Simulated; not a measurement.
## Be(10-15) slab (170 atoms): a reference run and its variants

The cell holds 170 atoms: 170 Be. Cell: a = 11.430 Å, b = 10.589 Å, c = 25.345 Å, α = 90.0°, β = 90.0°, γ = 96.2°. It derives from Be (hcp). Hcp Be (a = 2.286 Å, c = 3.584 Å), (10-15) slab of 17 repeat layers, 5 x 1 surface cells, 14 Å of vacuum; every coordinate displaced by a Gaussian of 0.09 Å. Vacuum lies along c.

Geometry: as built.

Reference run: Kohn-Sham DFT, PBE, PAW (set soft_2), plane waves, cutoff 420 eV, k-mesh 2×2×1, fermi-dirac smearing of 0.1 eV.

| Property | Result |
| --- | --- |
| r.m.s. force component | 0.798 eV/Å |
| spacing of highest filled and lowest empty level | 0.0039 eV |
| SCF cycles | 9 |
| time | 3.5 min on 4 threads of Intel Xeon Platinum 8259CL at 2.50GHz (Skylake/Cascade Lake), shared host |

**Question.** The same geometry is run again with each of these changes. How far do the results move, and how long does each run take?
- accuracy high
- functional r2SCAN (500 eV)
- dispersion D3(BJ)
- functional revPBE

Differences are against the plane-wave reference (Kohn-Sham DFT, PBE, PAW (set soft_2), plane waves), whose r.m.s. force component is 0.798 eV/Å. Energies are set beside the reference only for runs with its functional, potentials and electron count. Times are for 4 threads of Intel Xeon Platinum 8259CL at 2.50GHz (Skylake/Cascade Lake), shared host. The reference's time includes grids, which some other runs skip.

```
                       run  Δ force, r.m.s. (meV/Å)  share of r.m.s. force (%)  Δ energy (meV/atom)  cycles     time  host memory (GiB)
                 reference                        -                          -                    -       9  3.5 min                7.6
             accuracy high                    0.003                     3.0e-4                    0       9  3.5 min                7.6
functional r2SCAN (500 eV)                     47.7                       5.98                    -       9  6.2 min                7.3
         dispersion D3(BJ)                     40.8                       5.11                    -       9  3.3 min                7.6
         functional revPBE                     31.9                       4.00                    -       9  3.3 min                7.6
```

Among the changes of functional, dispersion, potentials or spin set against this reference, functional r2SCAN (500 eV) moves the forces most, by 48 meV/Å r.m.s. (6.0 %). The setting accuracy high changes forces by 0.003 meV/Å r.m.s. 

[Logs are printed without paths, hosts, clocks, repeated set-up lines and the standing remarks that a program may print on its own settings, such as how far it seeks lower states.]

[Hosts, paths, dates, database ids (printed as entryN), source tags and the programs' standing remarks are cut or masked in the printed files.]
